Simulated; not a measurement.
## Scatterers in a linear Nb chain

Aim: how strongly do single defects scatter electrons in this chain?

Method: DFT PBE, plane waves, PAW; relaxation of a chain's period, in the first sound run; inputs show where later runs differ.

**1. Starting point**

The cell holds 1 atom: 1 Nb. Cell: a = 7.500 Å, b = 7.500 Å, c = 3.050 Å, α = 90.0°, β = 90.0°, γ = 90.0°. Vacuum lies along a and b. The structure's axis is c.

**2. The relaxed wire**

Band widths follow the bond lengths, so the chain is relaxed first. The atoms and the third cell vector are free; the box across stays fixed as vacuum. Moments are seeded so that a magnetic state can form if it lies lower. A Fermi-Dirac smearing is set since the result may be a metal. The pressure printed is a third of the stress's trace over the whole box, vacuum included; only the stress along the axis is relaxed.

input.yaml

```yaml
crystal:
  lattice:
    - [7.5, 0.0, 0.0]
    - [0.0, 7.5, 0.0]
    - [0.0, 0.0, 3.0504]
  atoms:
    - { symbol: Nb, position: [0.5, 0.5, 0.0], spin: 2.0 }
magnetization:
  spin_polarized: true
kpoints:
  mp_grid: { grid: [1, 1, 27] }
scf:
  occupations: { method: fermi_dirac, width: 0.05 }
hamiltonian:
  xc: pbe
relax:
  cell: { fix: [a, b, alpha, beta, gamma] }
  max_steps: 60
```

Launch:

```
dft run input.yaml --threads 4 --pin off --max-ram 8192MiB --backend cpu --events-out ev --progress --plain --runs-dir out
```

Numbers of over 12 decimals in the logs are rounded to 6 here.

Log:

```text
Engine: dft, aarch64-unknown-linux-gnu
Pseudopotentials: kind: paw
Pseudopotential: Nb, paw, valence charge 13, recommended cutoff 420 eV (normal), Nb.paw
Functional definition: PBE
  parameter kappa = 0.804
  parameter beta = 0.066725
  exchange = pbe_x(kappa = kappa, mu = beta*pi^2/3)
  correlation = pbe_c(beta = beta)
Crystal: 1 atoms, lattice volume = 171.585 Å³
Basis set: ecut = 420 eV, 3363 PW (Γ), exchange–correlation on 108×108×48 points (8 copies of the dense FFT grid, shifted against one another)
Bands: 12, of which v1, the nominal top of the filled ones, is band 7 counted from 1 (6 counted from 0)
Symmetry: 16 space group operations
Space group: P4/mmm (ITA 123), of the structure as read, at distance tolerance 5.6e-5 Å
Magnetic group: BNS 123.339 (UNI 999), of the structure as read, at distance tolerance 5.6e-5 Å
k-points: 14 of 27
Non-local potential: Nb, projectors of the file, l = 0: 3, l = 1: 2, l = 2: 2, l = 3: 1
PAW form: soft (Blöchl's): semilocal exchange-correlation on the pseudo side does not see the compensation charge
PAW one-centre angular grid: Nb, 590 points (default); XC on 64 Gauss nodes
Initial density: superposition of atomic densities (neutral atoms: chi_scale 0, normalization atom)
Starting moments: Σ|m| = 2 μB on 1 of 1 site
Initial wavefunctions: pseudopotential atomic-orbital guess
Functional: x = pbe(κ = 0.804, μ = 0.219515), c = pbe(β = 0.066725)
SCF iter   1: F=—  HF=-4546.675791 eV  |F-HF|=—  |Δ(HF+E_count)|=         —  Δρ=1.12e-2 (↑7.26e-3 ↓1.12e-2)  dr2=7.54e-1  dr2_m=2.93e-2  M=2.364 μB ∫|m|=2.364 μB  β_m=0.30  ethr=3.10e-3  ⟨swp⟩=5.1  Hψ=1765  notcnv=0
Mixer restart at iter 1: flushing history
preconditioner: auto → LDOS  [metal: Δε(μ)=0.019 eV  Ē_g=2.938 eV  σ=0.050 eV  W_gap=0.09  n_scr=12 (ndim 8)  ℏωp=6.3 eV  f_vac=0.568  D(μ)=4.94/eV (n_scr^D=30)]
spin=Collinear: LDOS preconditioning applied to the charge; magnetization (m = ρ↑ − ρ↓) channel mixes plain (no charge-response kernel on spin).
SCF iter   2: F=—  HF=-4546.633351 eV  |F-HF|=—  |Δ(HF+E_count)|=   4.24e-2  Δρ=8.62e-3 (↑5.04e-3 ↓8.62e-3)  dr2=3.69e-1  dr2_m=2.46e-2  M=2.461 μB ∫|m|=2.461 μB  β_m=0.63  ethr=3.10e-3  ⟨swp⟩=2.0  Hψ=680  notcnv=0  defer=5
SCF iter   3: F=—  HF=-4546.701617 eV  |F-HF|=—  |Δ(HF+E_count)|=   6.83e-2  Δρ=4.06e-3 (↑4.06e-3 ↓2.79e-3)  dr2=2.34e-2  dr2_m=1.20e-2  M=2.795 μB ∫|m|=2.795 μB  β_m=0.82  ethr=2.83e-3  ⟨swp⟩=2.4  Hψ=582  notcnv=0  defer=5
SCF iter   4: F=—  HF=-4546.976725 eV  |F-HF|=—  |Δ(HF+E_count)|=         —  Δρ=1.12e-2 (↑1.10e-2 ↓1.12e-2)  dr2=8.01e-2  dr2_m=1.70e-1  M=3.912 μB ∫|m|=3.912 μB  β_m=1.00  ethr=1.80e-4  ⟨swp⟩=2.7  Hψ=726  notcnv=0  defer=5
Mixer restart at iter 4: flushing history
SCF iter   5: F=—  HF=-4546.927661 eV  |F-HF|=—  |Δ(HF+E_count)|=   4.91e-2  Δρ=1.54e-3 (↑1.51e-3 ↓1.54e-3)  dr2=1.43e-2  dr2_m=1.37e-3  M=4.024 μB ∫|m|=4.024 μB  β_m=0.82  ethr=3.85e-4  ⟨swp⟩=2.3  Hψ=689  notcnv=0  defer=7
SCF iter   6: F=—  HF=-4546.943526 eV  |F-HF|=—  |Δ(HF+E_count)|=   1.59e-2  Δρ=7.79e-4 (↑7.79e-4 ↓4.75e-4)  dr2=1.03e-3  dr2_m=3.47e-4  M=4.036 μB ∫|m|=4.036 μB  β_m=0.82  ethr=1.10e-4  ⟨swp⟩=2.5  Hψ=737  notcnv=0  defer=10
SCF iter   7: F=—  HF=-4546.944948 eV  |F-HF|=—  |Δ(HF+E_count)|=   1.42e-3  Δρ=2.06e-4 (↑1.75e-4 ↓2.06e-4)  dr2=8.79e-5  dr2_m=4.12e-5  M=4.038 μB ∫|m|=4.038 μB  β_m=0.89  ethr=7.96e-6  ⟨swp⟩=2.1  Hψ=606  notcnv=0  defer=10
SCF iter   8: F=—  HF=-4546.945236 eV  |F-HF|=—  |Δ(HF+E_count)|=   2.88e-4  Δρ=5.61e-5 (↑5.57e-5 ↓5.61e-5)  dr2=7.59e-6  dr2_m=3.42e-6  M=4.038 μB ∫|m|=4.038 μB  β_m=0.95  ethr=6.76e-7  ⟨swp⟩=2.5  Hψ=589  notcnv=0  defer=10
SCF iter   9: F=—  HF=-4546.945262 eV  |F-HF|=—  |Δ(HF+E_count)|=   2.61e-5  Δρ=1.44e-5 (↑1.44e-5 ↓7.82e-6)  dr2=4.62e-7  dr2_m=1.07e-7  M=4.038 μB ∫|m|=4.038 μB  β_m=0.93  ethr=5.84e-8  ⟨swp⟩=2.5  Hψ=545  notcnv=0  defer=10
SCF iter  10: F=—  HF=-4546.945263 eV  |F-HF|=—  |Δ(HF+E_count)|=   7.31e-7  Δρ=5.86e-6 (↑5.86e-6 ↓1.82e-6)  dr2=4.09e-8  dr2_m=1.60e-8  M=4.039 μB ∫|m|=4.039 μB  β_m=0.96  ethr=3.56e-9  ⟨swp⟩=2.3  Hψ=480  notcnv=0  defer=10
SCF iter  11: F=-4546.945263 eV  HF=-4546.945263 eV  |F-HF|=2.83e-9  |Δ(HF+E_count)|=   1.09e-7  Δρ=3.38e-6 (↑3.38e-6 ↓4.39e-7)  dr2=7.50e-9  dr2_m=4.78e-9  M=4.039 μB ∫|m|=4.039 μB  ethr=3.15e-10  ⟨swp⟩=2.2  Hψ=1096  notcnv=0
SCF 1 converged in 11 iterations: F = -4546.945263 eV  dr2 = 7.50e-9
  greatest PAW one-centre occupation: 0.998 electrons in one spin orbital (limit 2), on the Nb atom at site 0 (counted from 0), in its partial waves of l = 0
relax step   1: F+E_penalty+E_count = -4546.94526263 eV  Δ(F+E_penalty+E_count) = +0.000e0 eV  max|allowed force component| = 0.000e0 eV/Å  Δτ_max = 0.0000 Å  P = -0.938 GPa  Ω = 171.585 Å³  fix = [a, b, alpha, beta, gamma]  reactions: a -0.234, b -0.234 GPa  (11 SCF iters, dr2 threshold 1.00e-7 eV, accepted)
Crystal: 1 atoms, lattice volume = 164.859 Å³
Basis set: ecut = 420 eV, 3249 PW (Γ), exchange–correlation on 108×108×48 points (8 copies of the dense FFT grid, shifted against one another)
Initial density: handed on by an earlier stage of this run
Starting moments: Σ|m| = 2 μB on 1 of 1 site; this step starts from the density that it was given
Initial wavefunctions: those handed on with the density
iter 1 solved again at ethr=3.11e-5 eV; its pass at ethr=3.10e-3 eV (dr2=4.04e-3 eV) is discarded
SCF iter   1: F=—  HF=-4547.021962 eV  |F-HF|=—  |Δ(HF+E_count)|=         —  Δρ=1.74e-3 (↑1.74e-3 ↓1.34e-3)  dr2=4.87e-3  dr2_m=2.84e-3  M=3.939 μB ∫|m|=3.939 μB  β_m=0.65  ethr=3.11e-5  ⟨swp⟩=2.1  Hψ=2492  notcnv=0
preconditioner: auto → LDOS  [metal: Δε(μ)=0.033 eV  Ē_g=3.560 eV  σ=0.050 eV  W_gap=0.16  n_scr=8 (ndim 8)  ℏωp=6.5 eV  f_vac=0.591  D(μ)=4.00/eV (n_scr^D=20)]
spin=Collinear: LDOS preconditioning applied to the charge; magnetization (m = ρ↑ − ρ↓) channel mixes plain (no charge-response kernel on spin).
SCF iter   2: F=—  HF=-4547.024025 eV  |F-HF|=—  |Δ(HF+E_count)|=   2.06e-3  Δρ=6.76e-4 (↑6.76e-4 ↓4.29e-4)  dr2=9.09e-4  dr2_m=2.67e-4  M=3.988 μB ∫|m|=3.988 μB  β_m=0.53  ethr=3.11e-5  ⟨swp⟩=2.5  Hψ=570  notcnv=0
SCF iter   3: F=—  HF=-4547.024604 eV  |F-HF|=—  |Δ(HF+E_count)|=   5.78e-4  Δρ=3.58e-4 (↑3.36e-4 ↓3.58e-4)  dr2=1.97e-4  dr2_m=1.16e-4  M=4.006 μB ∫|m|=4.006 μB  β_m=0.77  ethr=6.99e-6  ⟨swp⟩=2.0  Hψ=447  notcnv=0
SCF iter   4: F=—  HF=-4547.024957 eV  |F-HF|=—  |Δ(HF+E_count)|=   3.53e-4  Δρ=8.72e-5 (↑8.72e-5 ↓7.42e-5)  dr2=1.13e-5  dr2_m=6.44e-6  M=4.016 μB ∫|m|=4.016 μB  β_m=0.85  ethr=1.52e-6  ⟨swp⟩=2.0  Hψ=577  notcnv=0
[...]
relax step   4: F+E_penalty+E_count = -4547.56432519 eV  Δ(F+E_penalty+E_count) = -3.090e-1 eV  max|allowed force component| = 0.000e0 eV/Å  Δτ_max = 0.0000 Å  P = -2.059 GPa  Ω = 148.129 Å³  energy of the carried Pulay correction = +5.417e-4 eV  fix = [a, b, alpha, beta, gamma]  reactions: a -0.327, b -0.327 GPa  (9 SCF iters, dr2 threshold 1.00e-7 eV, accepted)
[...]
relax step   5: F+E_penalty+E_count = -4547.80543210 eV  Δ(F+E_penalty+E_count) = -2.411e-1 eV  max|allowed force component| = 0.000e0 eV/Å  Δτ_max = 0.0000 Å  P = -1.479 GPa  Ω = 139.765 Å³  energy of the carried Pulay correction = +7.494e-4 eV  fix = [a, b, alpha, beta, gamma]  reactions: a -0.345, b -0.345 GPa  (9 SCF iters, dr2 threshold 1.00e-7 eV, accepted)
[...]
relax step   6: F+E_penalty+E_count = -4547.93959635 eV  Δ(F+E_penalty+E_count) = -1.342e-1 eV  max|allowed force component| = 0.000e0 eV/Å  Δτ_max = 0.0000 Å  P = -0.478 GPa  Ω = 131.400 Å³  energy of the carried Pulay correction = +9.658e-4 eV  fix = [a, b, alpha, beta, gamma]  reactions: a -0.375, b -0.375 GPa  (18 SCF iters, dr2 threshold 1.00e-7 eV, accepted)
[...]
relax step   7: F+E_penalty+E_count = -4547.94332249 eV  Δ(F+E_penalty+E_count) = -3.726e-3 eV  max|allowed force component| = 0.000e0 eV/Å  Δτ_max = 0.0000 Å  P = -0.323 GPa  Ω = 130.039 Å³  energy of the carried Pulay correction = +1.002e-3 eV  fix = [a, b, alpha, beta, gamma]  reactions: a -0.375, b -0.375 GPa  (11 SCF iters, dr2 threshold 1.00e-7 eV, accepted)
[...]
relax step   8: F+E_penalty+E_count = -4547.94390056 eV  Δ(F+E_penalty+E_count) = -5.781e-4 eV  max|allowed force component| = 0.000e0 eV/Å  Δτ_max = 0.0000 Å  P = -0.265 GPa  Ω = 129.363 Å³  energy of the carried Pulay correction = +1.020e-3 eV  fix = [a, b, alpha, beta, gamma]  reactions: a -0.374, b -0.374 GPa  (10 SCF iters, dr2 threshold 1.00e-7 eV, accepted)
Basis set: ecut = 420 eV, 2527 PW (Γ), exchange–correlation on 108×108×32 points (8 copies of the dense FFT grid, shifted against one another)
Initial wavefunctions: pseudopotential atomic-orbital guess (no wavefunctions were taken with the density)
iter 1 solved again at ethr=1.97e-7 eV; its pass at ethr=3.10e-3 eV (dr2=2.56e-5 eV) is discarded
SCF iter   1: F=—  HF=-4547.943519 eV  |F-HF|=—  |Δ(HF+E_count)|=         —  Δρ=4.66e-5 (↑4.66e-5 ↓4.66e-5)  dr2=1.40e-6  dr2_m=9.32e-12  M=0.000 μB ∫|m|=0.000 μB  β_m=0.65  ethr=1.97e-7  ⟨swp⟩=3.9  Hψ=3112  notcnv=0
preconditioner: auto → LDOS  [metal: Δε(μ)=0.057 eV  Ē_g=4.697 eV  σ=0.050 eV  W_gap=0.28  n_scr=8 (ndim 8)  ℏωp=7.3 eV  f_vac=0.590  D(μ)=2.28/eV (n_scr^D=12)]
spin=Collinear: LDOS preconditioning applied to the charge; magnetization (m = ρ↑ − ρ↓) channel mixes plain (no charge-response kernel on spin).
SCF iter   2: F=—  HF=-4547.943521 eV  |F-HF|=—  |Δ(HF+E_count)|=   2.05e-6  Δρ=1.72e-5 (↑1.71e-5 ↓1.72e-5)  dr2=2.41e-7  dr2_m=5.15e-12  M=0.000 μB ∫|m|=0.000 μB  β_m=0.62  ethr=1.08e-8  ⟨swp⟩=2.1  Hψ=496  notcnv=0
SCF iter   3: F=—  HF=-4547.943521 eV  |F-HF|=—  |Δ(HF+E_count)|=   3.68e-7  Δρ=2.73e-6 (↑2.71e-6 ↓2.73e-6)  dr2=1.36e-8  dr2_m=1.86e-12  M=0.000 μB ∫|m|=0.000 μB  β_m=0.71  ethr=1.85e-9  ⟨swp⟩=2.7  Hψ=504  notcnv=0
SCF iter   4: F=—  HF=-4547.943521 eV  |F-HF|=—  |Δ(HF+E_count)|=   5.09e-8  Δρ=9.96e-7 (↑9.96e-7 ↓9.95e-7)  dr2=3.01e-9  dr2_m=8.66e-13  M=0.000 μB ∫|m|=0.000 μB  β_m=0.80  ethr=1.05e-10  ⟨swp⟩=2.9  Hψ=522  notcnv=0
SCF iter   5: F=—  HF=-4547.943521 eV  |F-HF|=—  |Δ(HF+E_count)|=   2.30e-9  Δρ=3.93e-7 (↑3.91e-7 ↓3.93e-7)  dr2=5.57e-10  dr2_m=3.22e-13  M=0.000 μB ∫|m|=0.000 μB  β_m=0.86  ethr=2.32e-11  ⟨swp⟩=1.5  Hψ=370  notcnv=0
SCF iter   6: F=—  HF=-4547.943521 eV  |F-HF|=—  |Δ(HF+E_count)|=   4.71e-8  Δρ=9.69e-8 (↑9.69e-8 ↓9.43e-8)  dr2=1.35e-11  dr2_m=7.67e-14  M=0.000 μB ∫|m|=0.000 μB  β_m=0.76  ethr=4.29e-12  ⟨swp⟩=2.2  Hψ=459  notcnv=0
SCF iter   7: F=—  HF=-4547.943521 eV  |F-HF|=—  |Δ(HF+E_count)|=  2.73e-11  Δρ=2.64e-8 (↑2.64e-8 ↓2.14e-8)  dr2=1.61e-12  dr2_m=3.81e-14  M=0.000 μB ∫|m|=0.000 μB  β_m=0.88  ethr=1.00e-12  ⟨swp⟩=1.0  Hψ=336  notcnv=0
SCF iter   8: F=-4547.943521 eV  HF=-4547.943521 eV  |F-HF|=9.09e-13  |Δ(HF+E_count)|=    0.00e0  Δρ=8.07e-9 (↑8.07e-9 ↓7.28e-9)  dr2=3.21e-13  dr2_m=6.27e-15  M=0.000 μB ∫|m|=0.000 μB  ethr=1.00e-12  ⟨swp⟩=4.1  Hψ=1216  notcnv=0
the starting moments were not kept: the SCF closed with an absolute magnetisation of 5.4e-7 μB, where they sum to 2 μB in size (1 site). That is at most 0.1 of that sum. Measured as dr2_m measures the in/out step, that magnetisation stands 6.7e-14 eV from none, at or under the dr2_threshold of 1.0e-11 eV: it is no larger than a step whose dr2_m would equal this threshold.
SCF 9 converged in 8 iterations: F = -4547.943521 eV  dr2 = 3.21e-13
relax step   9: F+E_penalty+E_count = -4547.94352107 eV  Δ(F+E_penalty+E_count) = +3.795e-4 eV  max|allowed force component| = 0.000e0 eV/Å  Δτ_max = 0.0000 Å  P = -0.266 GPa  Ω = 129.363 Å³  fix = [a, b, alpha, beta, gamma]  reactions: a -0.374, b -0.374 GPa  stress off target by 5.00e-2 GPa on what of the cell is left free  SCF on the basis re-selected at this cell (its energy is not comparable with the rows above)  (8 SCF iters)
basis re-selected at this cell: Δ(F+E_penalty+E_count) = +3.795e-4 eV, ΔP = -0.002 GPa vs the last step (what re-selecting the basis moved, of the pressure what is left beyond the Pulay correction that the steps carried, after the strain that the cell walked since its last selection, with what the two solves' SCF thresholds leave and, on support functions, any second-order correction that the steps lacked; it is no measure of the basis error at this ecutwfc). The dense FFT grid was sized anew with the basis: this SCF ran on 54×54×16 points, the steps before it on 54×54×24, so part of this shift can come from that change (see relax.cell in the input reference). [rest of the remark cut]
SCF converged after 8 iterations
Magnetization: 0.0000 μB (6.5000 up, 6.5000 down)
Absolute magnetization: 0.0000 μB (∫|ρ↑−ρ↓|, with the PAW one-centre terms)
Spin contamination: 0.0000 ħ² per cell (⟨S²⟩ above its minimum at these occupations)
Per-site moments (μB) at R_I (Å): [(2.678065869041433e-7, 0.948665)]
Free energy (F): -4547.943521 eV
Harris-Foulkes:  -4547.943521 eV  (|F-HF|=9.09e-13)
Internal energy: -4547.924824 eV  (E = F + TS)
E sigma→0 (E₀):  -4547.934173 eV
Entropy (-TS):   -0.018697 eV (-18.697 meV/atom)
Fermi energy:    -0.983153 eV
--- Per-component energies (eV) ---
  E_band       = -314.200379
  E_kinetic    = 394.449150
  E_local      = -2608.122793  (includes V_loc(G=0)·N_el)
  E_nonlocal   = 125.464966
  E_hartree    = 1045.815498
  E_xc         = -171.848704
  E_vxc        = -207.961517  (∫ρ·V_xc dr)
  E_paw        = -3075.089678  (= ΣΔE_a)
  E_vpaw       = -109.661164  (= ΣTr[D̂ρ^β])
  E_aug_tail   = 0.000007  (compensation charges beyond the density's cutoff)
  E_ewald      = -258.593270
  E_smearing   = -0.018697  (= −TS)
  E_closure    = -0.000000  (closes the sum)
  Σ components = -4547.943521   (vs F -4547.943521, Δ=0.00e0)
--- Forces (eV/Å), atoms counted from 1 ---
  atom   1  Nb     0.00000000     0.00000000     0.00000000
  max |Σ_I F_I| component: 1.14e-28 eV/Å
--- Stress (GPa, compression-positive) ---
       -0.374472       0.000000       0.000000
        0.000000      -0.374472       0.000000
        0.000000       0.000000      -0.049960
  P = ⅓ Tr σ = -0.2663 GPa (-2.663 kbar)
--- Relaxed structure (8 steps of the walk, 8 accepted, 1 SCFs on fresh bases) ---
  F+E_penalty+E_count = -4547.94352107 eV   max|allowed force component| = 0.000e0 eV/Å   (the final SCF, on the basis selected at the relaxed cell)
  cell:  # Å, volume = 129.3634 Å³
    - [7.5, 0.0, 0.0]
    - [0.0, 7.5, 0.0]
    - [0.0, 0.0, 2.299794]
  atoms:
    - { symbol: Nb, position: [0.5, 0.5, 0.0] }
```

It took 13 s on 4 threads of Arm Neoverse V1, shared host; peak memory 0.43 GiB; 48 s of CPU time.

Relaxation path:

```tsv
step	energy less that of the first step (eV)	largest force component (eV/Å)	pressure (GPa)	volume (Å³)
1	0.0000	0.0000	-0.94	171.58
2	-0.0797	0.0000	-0.63	164.86
3	-0.3101	0.0000	-2.12	156.49
4	-0.6191	0.0000	-2.06	148.13
5	-0.8602	0.0000	-1.48	139.76
6	-0.9943	0.0000	-0.48	131.40
7	-0.9981	0.0000	-0.32	130.04
8	-0.9986	0.0000	-0.26	129.36
9*	-0.9983	0.0000	-0.27	129.36
```

Relaxation steps marked * repeat the geometry before them on a plane-wave basis chosen anew for their cell, so energy and pressure can jump there.

```tsv
cell as run	before	after	change
c (Å)	3.050	2.300	-24.6 %
```

The relaxed structure:

```cif
data_structure
_symmetry_space_group_name_H-M 'P 1'
_symmetry_Int_Tables_number 1
_cell_length_a 7.5000
_cell_length_b 7.5000
_cell_length_c 2.2998
_cell_angle_alpha 90.000
_cell_angle_beta 90.000
_cell_angle_gamma 90.000
_cell_volume 129.36
loop_
_atom_site_label
_atom_site_type_symbol
_atom_site_fract_x
_atom_site_fract_y
_atom_site_fract_z
_atom_site_occupancy
Nb1 Nb 0.50000 0.50000 0.00000 1
```

Numbers from this step:

```yaml
energy_at_zero_smearing: -4547.9342 eV
cell_length_along_the_wire: 2.300 Å
```

The cell's length comes to 2.300 Å with no moment. That is -25 % against the start, more than a small adjustment.

The cell shrank by 24.6 % in its periodic edges.

(Part 1 of 4 ends here.)

[Logs are printed without paths, hosts, clocks, repeated set-up lines and the standing remarks that a program may print on its own settings, such as how far it seeks lower states.]

[Hosts, paths, dates, database ids (printed as entryN), source tags and the programs' standing remarks are cut or masked in the printed files.]
